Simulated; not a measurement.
# Simulated STM of Ni monolayer on Ta(110), started ferromagnetic, part 3 of 4

What would an STM show on Ni monolayer on Ta(110), started ferromagnetic at several biases?

Plane-wave DFT, PBE, built-in PAW (the session's first sound run).

So far. Step 2 (Relaxation): The work function of the upper face is 4.06 eV.

**3. Band densities for the images (continued)**

Level of this step: plane-wave DFT, PBE, built-in PAW; Tersoff-Hamann images.

Spin polarisation of the vacuum states at 4 A against energy, zero at the Fermi level:

| energy (eV) | mean over the cell | over the first top atom | over the second top atom | over Ni (atom 9) | over Ta (atom 7) |
| --- | --- | --- | --- | --- | --- |
| -1.90 | 2.7e-7 | 2.9e-7 | 2.9e-7 | 2.9e-7 | -1.0e-7 |
| -1.70 | 7.4e-7 | 9.1e-7 | 9.1e-7 | 9.1e-7 | 4.0e-7 |
| -1.50 | 1.4e-6 | 1.1e-6 | 1.1e-6 | 1.1e-6 | 1.5e-6 |
| -1.30 | 7.5e-7 | 7.5e-7 | 7.5e-7 | 7.5e-7 | 6.0e-7 |
| -1.10 | -6.1e-7 | -6.7e-7 | -6.7e-7 | -6.7e-7 | -7.5e-7 |
| -0.90 | 2.2e-6 | 2.1e-6 | 2.1e-6 | 2.1e-6 | 2.1e-6 |
| -0.70 | 3.1e-6 | 3.2e-6 | 3.2e-6 | 3.2e-6 | 2.6e-6 |
| -0.50 | 2.2e-6 | 2.4e-6 | 2.4e-6 | 2.4e-6 | 1.7e-6 |
| -0.30 | 1.1e-6 | 1.1e-6 | 1.1e-6 | 1.1e-6 | 7.9e-7 |
| -0.10 | 2.5e-7 | 2.4e-7 | 2.4e-7 | 2.4e-7 | 1.1e-7 |
| 0.10 | 3.2e-7 | -1.7e-7 | -1.7e-7 | -1.7e-7 | 6.9e-7 |
| 0.30 | 1.5e-6 | 9.6e-7 | 9.6e-7 | 9.6e-7 | 1.8e-6 |
| 0.50 | 2.7e-6 | 6.7e-6 | 6.7e-6 | 6.7e-6 | -1.1e-6 |
| 0.70 | 5.6e-7 | -4.1e-7 | -4.1e-7 | -4.1e-7 | 2.1e-6 |
| 0.90 | -1.4e-6 | -5.6e-6 | -5.6e-6 | -5.6e-6 | 3.2e-6 |
| 1.10 | 7.6e-7 | 7.1e-7 | 7.1e-7 | 7.1e-7 | 2.5e-7 |
| 1.30 | -1.7e-6 | -2.7e-6 | -2.7e-6 | -2.7e-6 | -1.0e-6 |
| 1.50 | -5.5e-7 | -7.7e-7 | -7.7e-7 | -7.7e-7 | -3.4e-7 |
| 1.70 | -1.7e-6 | -1.6e-6 | -1.6e-6 | -1.6e-6 | -2.1e-6 |
| 1.90 | 9.5e-7 | 1.2e-6 | 1.2e-6 | 1.2e-6 | 5.8e-7 |

States from 0 to 1.5 eV. Table of planar mean of the window's density by height over the top atom:

| height over the top atom (Å) | planar mean of the window's density (e/Å³) |
| --- | --- |
| 1.50 | 0.0182 |
| 1.75 | 0.0123 |
| 2.00 | 0.00804 |
| 2.25 | 0.00517 |
| 2.50 | 0.00329 |
| 2.75 | 0.00208 |
| 3.00 | 0.00130 |
| 3.25 | 8.1e-4 |
| 3.50 | 5.0e-4 |
| 3.75 | 3.1e-4 |
| 4.00 | 1.9e-4 |
| 4.25 | 1.1e-4 |
| 4.50 | 6.9e-5 |
| 4.75 | 4.2e-5 |
| 5.00 | 2.5e-5 |
| 5.25 | 1.5e-5 |
| 5.50 | 9.3e-6 |
| 5.75 | 5.6e-6 |
| 6.00 | 3.4e-6 |
| 6.25 | 2.1e-6 |
| 6.50 | 1.3e-6 |
| 6.75 | 7.6e-7 |
| 7.00 | 4.6e-7 |

Projected DOS per atom over height of the atomic layer and energy from the Fermi level. Layers: Ta2 Ta2 Ta2 Ta2 Ni2 from below.

Values in states/eV, 22 rows by 5 columns, each cell a mean:
```
1.63 1.35 1.18 1.60 0.37
1.18 1.04 1.05 1.35 0.27
1.03 0.99 0.96 1.13 0.23
1.15 0.92 0.86 1.01 0.26
0.88 0.53 0.43 0.48 0.11
1.04 0.44 0.36 0.47 0.14
0.71 0.43 0.33 0.59 0.25
0.69 0.40 0.50 1.26 0.78
1.03 0.57 0.66 0.80 0.55
1.42 0.98 1.01 1.06 0.89
2.05 1.31 1.33 1.40 1.96
1.82 1.24 1.41 0.78 2.75
1.68 1.67 1.65 0.59 4.36
1.27 1.43 1.39 0.75 4.60
0.64 0.55 0.90 1.17 3.97
0.50 0.52 0.51 0.93 2.17
0.93 1.14 0.85 0.97 1.09
0.84 1.01 0.83 1.43 1.07
0.55 0.80 0.67 1.03 0.59
0.44 0.61 0.68 0.83 0.41
0.31 0.44 0.53 0.64 0.23
0.21 0.21 0.28 0.30 0.14
```
Columns: height of the atomic layer (Å) from 8.5 to 17.4 (not evenly spaced); rows upwards: energy from the Fermi level (eV) from -4.97 to 3.92.

Band density in the ca plane at fractional y = 0.000, with atoms of Ta and Ni within 0.2 Å of it.

Ten steps, logarithmic in the rise over the least value, from '0' (0.00 Å⁻³) to '9' (0.56 Å⁻³), each cell a mean:
```
33322112222233322222101688531000000000000000
33111112221123211122210233321000000000000000
21111122221122211123211111110000000000000000
21111122211222211124320000000000000000000000
11112233222221122224321000000000000000000000
11123333332211122323342100000000000000000000
11122333322221122223332100000000000000000000
21111133222222111124420000000000000000000000
21111122211122211123320011000000000000000000
32111112221123211122210122210000000000000000
33221112222233211222101466421000000000000000
33322112222333332222101799631000000000000000
```
Columns run along c (16.0 Å, from fractional 0.33 to 0.94 of the cell), rows up along a (4.7 Å). Atoms in or near the plane, at fractional coordinates: Ta at (0.33, 0.00), Ta at (0.42, 0.50), Ta at (0.51, 0.00), Ta at (0.60, 0.50), Ni at (0.67, 0.00).

Band density in the ca plane at fractional y = 0.000, with atoms of Ta and Ni within 0.2 Å of it.

Values in Å⁻³, 7 rows by 16 columns, each cell a mean:
```
0.1 0.0 0.0 0.0 0.1 0.1 0.0 0.0 0.4 0.6 0.0 0.0 0.0 0.0 0.0 0.0
0.1 0.0 0.0 0.0 0.0 0.0 0.0 0.0 0.0 0.0 0.0 0.0 0.0 0.0 0.0 0.0
0.0 0.0 0.1 0.0 0.0 0.0 0.0 0.1 0.0 0.0 0.0 0.0 0.0 0.0 0.0 0.0
0.0 0.1 0.1 0.1 0.0 0.0 0.1 0.1 0.0 0.0 0.0 0.0 0.0 0.0 0.0 0.0
0.0 0.0 0.1 0.0 0.0 0.0 0.0 0.1 0.0 0.0 0.0 0.0 0.0 0.0 0.0 0.0
0.1 0.0 0.0 0.0 0.1 0.0 0.0 0.0 0.0 0.1 0.0 0.0 0.0 0.0 0.0 0.0
0.1 0.1 0.0 0.0 0.1 0.1 0.0 0.0 0.7 1.1 0.0 0.0 0.0 0.0 0.0 0.0
```
Columns run along c (16.0 Å, from fractional 0.33 to 0.94 of the cell), rows up along a (4.7 Å). Atoms in or near the plane, at fractional coordinates: Ta at (0.33, 0.00), Ta at (0.42, 0.50), Ta at (0.51, 0.00), Ta at (0.60, 0.50), Ni at (0.67, 0.00).

Band density in the ca plane at fractional y = 0.000, with atoms of Ta and Ni within 0.2 Å of it.

Ten steps, logarithmic in the rise over the least value, from '0' (0.00 × 1e0 Å⁻³) to '9' (9.08 × 1e0 Å⁻³), each cell a mean:
```
22221111111222221111002588520000000000000000
22111111111122211111001244310000000000000000
21111111111112111111100111100000000000000000
11110122111111111111100000000000000000000000
11111122111111111111210000000000000000000000
11112222221111111111121000000000000000000000
11111222221111111111221000000000000000000000
11111122111111111112210000000000000000000000
11100111111111111111100001000000000000000000
22111111111112111111000122210000000000000000
22211111111122211111001466420000000000000000
22221111112222221111002699620000000000000000
```
Columns run along c (16.0 Å, from fractional 0.33 to 0.94 of the cell), rows up along a (4.7 Å). Atoms in or near the plane, at fractional coordinates: Ta at (0.33, 0.00), Ta at (0.42, 0.50), Ta at (0.51, 0.00), Ta at (0.60, 0.50), Ni at (0.67, 0.00).

By hand: a state at energy E under a flat barrier decays with κ = 0.512 √(barrier in eV) Å⁻¹. For the window at +0.2 V the mean barrier is 4.06 − (+0.10) = 3.96 eV, so κ = 1.02 Å⁻¹ for states at the zone centre; the fit gives 1.09 Å⁻¹. It is larger, as for states with momentum along the surface, which decay faster.

Over the biases and setpoints the corrugation runs from 0.0073 to 0.13 Å.

**4. A changed input**

A run with a changed input: it repeats the earlier run that gave the images with kpoints.mp_grid.grid from [14, 18, 1] to [3, 5, 1]; its output block differs too.

The input, input.yaml:

```yaml
crystal:
  lattice:
    - [4.6810468915, 0.0, 0.0]
    - [0.0, 3.31, 0.0]
    - [0.0, 0.0, 25.9821029176]
  atoms:
    - { symbol: Ta, position: [0.0, 0.0, 0.3271482692] }
    - { symbol: Ta, position: [0.5, 0.5, 0.3271482692] }
    - { symbol: Ta, position: [0.0, 0.5, 0.4172304097] }
    - { symbol: Ta, position: [0.5, 0.0, 0.4172304097] }
    - { symbol: Ta, position: [0.0, 0.0, 0.5070404232] }
    - { symbol: Ta, position: [0.5, 0.5, 0.5070404232] }
    - { symbol: Ta, position: [0.0, 0.5, 0.5973594098] }
    - { symbol: Ta, position: [0.5, 0.0, 0.5973594098] }
    - { symbol: Ni, position: [0.0, 0.0, 0.6685721084], spin: 3.0 }
    - { symbol: Ni, position: [0.5, 0.5, 0.6685721084], spin: 3.0 }
magnetization:
  spin_polarized: true
kpoints:
  mp_grid: { grid: [3, 5, 1] }
hamiltonian:
  xc: pbe
scf:
  occupations: { method: fermi_dirac, width: 0.05 }
  convergence: { dr2_threshold: 1.0e-09 }
  n_extra_bands: 22
efield:
  axis: 3
  dipole_correction: true
  ramp_position: 0.97
  ramp_width: 0.06
output:
  band_densities: [{ e_range: [-0.7, 0] }, { e_range: [0, 0.7] }]
  write_potential: true
  write_density: true
  volumetric_format: npy
```

Command:

```console
> dft run input.yaml --threads 4 --pin off --max-ram 6144MiB --backend cpu --events-out ev --progress --plain --runs-dir out
```

Numbers of over 12 decimals in the logs are rounded to 6 here.

What it wrote:

```text
[...]
Crystal: 10 atoms, lattice volume = 402.574 Å³
Basis set: ecut = 420 eV, 7923 PW (Γ)
Bands: 92, of which v1, the nominal top of the filled ones, is band 70 counted from 1 (69 counted from 0)
Symmetry: 8 space group operations
k-points: 6 of 15
[...]
Starting moments: Σ|m| = 6 μB on 2 of 10 sites
[...]
SCF iter   1: F=—  HF=-91137.076301 eV  |F-HF|=—  |Δ(HF+E_count)|=         —  Δρ=4.49e-2 (↑4.49e-2 ↓4.14e-2)  dr2=1.02e2  dr2_m=5.38e0  M=1.357 μB ∫|m|=1.849 μB  β_m=0.45  ethr=3.10e-3  p=-0.000 e·Å  D=-1.72e-7 V/Å  ΔV_dip=0.00 eV  dr2_dipole=6.35e0  V_vac-E_F(+/−)=7.54/7.54 eV  ⟨swp⟩=8.2  Hψ=4724  notcnv=0  defer=5
[...]
SCF iter  19: F=-91133.761981 eV  HF=-91133.761981 eV  |F-HF|=1.16e-10  |Δ(HF+E_count)|=  5.82e-11  Δρ=3.06e-8 (↑2.88e-8 ↓3.06e-8)  dr2=3.10e-11  dr2_m=9.34e-13  M=-0.000 μB ∫|m|=0.000 μB  ethr=1.00e-12  p=0.058 e·Å  D=2.59e-2 V/Å  ΔV_dip=-0.67 eV  dr2_dipole=1.45e-11  V_vac-E_F(+/−)=4.12/4.79 eV  ⟨swp⟩=12.5  Hψ=4748  notcnv=0
SCF 1 converged in 19 iterations: F = -91133.761981 eV  dr2 = 3.10e-11
[...]
SCF converged after 19 iterations
Magnetization: -0.0000 μB (70.0000 up, 70.0000 down)
Absolute magnetization: 0.0000 μB (∫|ρ↑−ρ↓|, with the PAW one-centre terms)
[...]
Per-site moments (μB) at R_I (Å): [(-3.4825489831570886e-7, 1.182449), (-3.4825489831570886e-7, 1.182449), (-7.583358409746458e-8, 1.180069), (-7.583358409746458e-8, 1.180069), (5.033512301986932e-7, 1.180069), (5.033512301986932e-7, 1.180069), (-4.144299509986287e-7, 1.024003), (-4.144299509986287e-7, 1.024003), (-4.738228101928929e-8, 1.024003), (-4.738228101928929e-8, 1.024003)]
Free energy (F): -91133.761981 eV
[...]
Internal energy: -91133.697109 eV  (E = F + TS)
E sigma→0 (E₀):  -91133.729545 eV
Entropy (-TS):   -0.064872 eV (-6.487 meV/atom)
Fermi energy:    5.189899 eV
Dipole field:    D = 0.025919 V/Å  (p = 0.057665 e·Å, saw-weighted, corrected)
Work function:   Φ+ = 4.1190 eV   Φ− = 4.7925 eV
[...]
--- Band table (eV; the first three rows and the last of 12) ---
  k-point 0 ↑: bands = [... 66 lower, 4.9365, 5.4632, 5.5909, 5.6636, 5.7189, 5.9455, 6.0949, 6.3672, ... 18 higher]
  k-point 1 ↑: bands = [... 66 lower, 4.7955, 4.8502, 4.8543, 5.3459, 5.4914, 5.6725, 5.6918, 6.2181, ... 18 higher]
  k-point 2 ↑: bands = [... 66 lower, 4.4903, 4.5140, 4.6275, 4.7143, 4.9751, 5.5173, 5.6277, 5.6327, ... 18 higher]
  k-point 5 ↓: bands = [... 66 lower, 4.8240, 4.8413, 5.0559, 5.1028, 5.1298, 5.5693, 5.6378, 5.7527, ... 18 higher]
--- Band densities, each state counted as filled ---
  window                                       electrons  max residual (eV)  cut levels
  e_range: [-0.7, 0]                 6.066667 + 6.066667             2.3e-6           0
  e_range: [0, 0.7]                  2.933333 + 2.933333             8.7e-5           0
```

Wall time 8.2 s (4 threads of AMD EPYC 9B45 (Zen 5), shared host); peak memory 1.3 GiB; 30 s of CPU time.

| quantity | this run | earlier run | difference |
| --- | --- | --- | --- |
| work function, upper face (eV) | 4.119 | 4.063 | 0.056 |
| work function, lower face (eV) | 4.792 | 4.785 | 0.0074 |
| dipole along the normal (e·Å) | 0.05766 | 0.06185 | -0.0042 |
| decay constant at -0.7 V (Å⁻¹) | 1.223 | 1.191 | 0.032 |
| corrugation at -0.7 V, setpoint from 3 Å (Å) | 0.1499 | 0.1295 | 0.020 |
| corrugation at -0.7 V, setpoint from 3 Å, polarised tip (Å) | 0.1499 | 0.1295 | 0.020 |
| decay constant at +0.7 V (Å⁻¹) | 0.9883 | 1.011 | -0.023 |
| corrugation at +0.7 V, setpoint from 3 Å (Å) | 0.04234 | 0.05178 | -0.0094 |

What moves beyond 0.01 in its unit (for the dipole 0.5 % and 5e-5 e·Å, for corrugations under 0.1 Å a tenth of their size): dipole along the normal (-0.00418 e·Å), work function, upper face (+0.0562 eV), decay constant at -0.7 V (+0.0319 Å⁻¹), decay constant at +0.7 V (-0.0231 Å⁻¹) and corrugation at -0.7 V, setpoint from 3 Å, polarised tip (+0.0203 Å), among others.

The change shows in the results, which are not taken further.

**5. Varying the input**

Another changed input: it repeats the earlier run that gave the images with scf.mixing.preconditioner to local_kerker, basis.ecutwfc to 550 eV and scf.lower_state_search to light; its output block differs too.

Edit input.yaml of step 4 so:

```diff
@@ -19,3 +19,3 @@
 kpoints:
-  mp_grid: { grid: [3, 5, 1] }
+  mp_grid: { grid: [14, 18, 1] }
 hamiltonian:
@@ -26,2 +26,4 @@
   n_extra_bands: 22
+  mixing: { preconditioner: local_kerker }
+  lower_state_search: light
 efield:
@@ -36 +38,3 @@
   volumetric_format: npy
+basis:
+  ecutwfc: "550 eV"
```

What it wrote:

```text
[...]
Crystal: 10 atoms, lattice volume = 402.574 Å³
Basis set: ecut = 550 eV, 11727 PW (Γ)
Bands: 92, of which v1, the nominal top of the filled ones, is band 70 counted from 1 (69 counted from 0)
Symmetry: 8 space group operations
k-points: 80 of 252
[...]
Starting moments: Σ|m| = 6 μB on 2 of 10 sites
[...]
spin=Collinear: local-Kerker preconditioning applied to the charge; magnetization (m = ρ↑ − ρ↓) channel mixes plain (no charge-response kernel on spin).
SCF iter   1: F=—  HF=-91137.154882 eV  |F-HF|=—  |Δ(HF+E_count)|=         —  Δρ=4.53e-2 (↑4.53e-2 ↓4.18e-2)  dr2=1.01e2  dr2_m=5.52e0  M=1.427 μB ∫|m|=1.762 μB  β_m=0.47  ethr=3.10e-3  p=-0.000 e·Å  D=-4.15e-7 V/Å  ΔV_dip=0.00 eV  dr2_dipole=6.10e0  V_vac-E_F(+/−)=7.54/7.54 eV  ⟨swp⟩=8.2  Hψ=65198  notcnv=0  defer=183
[...]
SCF iter  33: F=-91133.659544 eV  HF=-91133.659544 eV  |F-HF|=7.28e-11  |Δ(HF+E_count)|=  7.28e-11  Δρ=2.30e-8 (↑2.30e-8 ↓1.45e-8)  dr2=3.31e-11  dr2_m=1.29e-13  M=0.000 μB ∫|m|=0.000 μB  ethr=1.00e-12  p=0.062 e·Å  D=2.78e-2 V/Å  ΔV_dip=-0.72 eV  dr2_dipole=1.83e-11  V_vac-E_F(+/−)=4.06/4.79 eV  ⟨swp⟩=1.6  Hψ=31374  notcnv=0
SCF 1 converged in 33 iterations: F = -91133.659544 eV  dr2 = 3.31e-11
[...]
this state was not tested for a lower state beside it, because the mixer in use, unlike msr1, does not test its closes by its own steps (another_mixer; see scf.mixing.algorithm and scf.lower_state_search)
SCF converged after 33 iterations
an eigenvalue changed by more than its tolerance at an iteration that met the thresholds in force, so the SCF went on 2 times: the last check was not made
the last check of whether an eigenvalue changes by more than its tolerance under the output density was not made (no_room)
Magnetization: 0.0000 μB (70.0000 up, 70.0000 down)
Absolute magnetization: 0.0000 μB (∫|ρ↑−ρ↓|, with the PAW one-centre terms)
[...]
Per-site moments (μB) at R_I (Å): [(1.279232140499035e-8, 1.182449), (1.2792321184662423e-8, 1.182449), (2.140651565751707e-8, 1.180069), (2.1406515786097796e-8, 1.180069), (-9.585654888577324e-9, 1.180069), (-9.58565515448134e-9, 1.180069), (1.3150075765049796e-7, 1.024003), (1.3150075776306493e-7, 1.024003), (1.2814826625121568e-7, 1.024003), (1.2814826621596582e-7, 1.024003)]
Free energy (F): -91133.659544 eV
[...]
Internal energy: -91133.557380 eV  (E = F + TS)
E sigma→0 (E₀):  -91133.608462 eV
Entropy (-TS):   -0.102164 eV (-10.216 meV/atom)
Fermi energy:    5.213045 eV
Dipole field:    D = 0.027831 V/Å  (p = 0.061918 e·Å, saw-weighted, corrected)
Work function:   Φ+ = 4.0620 eV   Φ− = 4.7851 eV
[...]
--- Band table (eV; the first three rows and the last of 160) ---
  k-point 0 ↑: bands = [... 66 lower, 4.9556, 5.4827, 5.6122, 5.6862, 5.7328, 5.9387, 6.1112, 6.3879, ... 18 higher]
  k-point 1 ↑: bands = [... 66 lower, 4.9472, 5.4012, 5.5336, 5.5988, 5.7046, 5.9671, 6.0426, 6.4087, ... 18 higher]
  k-point 2 ↑: bands = [... 66 lower, 4.9244, 5.2052, 5.2069, 5.5648, 5.6201, 5.9096, 6.0434, 6.3786, ... 18 higher]
  k-point 79 ↓: bands = [... 66 lower, 4.9410, 4.9410, 5.2656, 5.2656, 5.8228, 5.8228, 6.1122, 6.1122, ... 18 higher]
--- Band densities, each state counted as filled ---
  window                                       electrons  max residual (eV)  cut levels
  e_range: [-0.7, 0]                 5.575397 + 5.575397             4.0e-6           0
  e_range: [0, 0.7]                  3.238095 + 3.238095             5.0e-4           0
```

Wall time 3.7 min (4 threads); peak memory 5.4 GiB; 14 min of CPU time.

Numbers from this step:

- energy at zero smearing: -91133.6085 eV
- work function, upper face: 4.062 eV
- dipole along the normal: 0.06192 e·Å
- decay constant at +0.7 V: 1.012 Å⁻¹
- step between the vacuum levels: -0.7231 eV

(Continued in part 4 of 4.)

[Logs are printed without paths, hosts, clocks, repeated set-up lines and the standing remarks that a program may print on its own settings, such as how far it seeks lower states.]

[Hosts, paths, dates, database ids (printed as entryN), source tags and the programs' standing remarks are cut or masked in the printed files.]
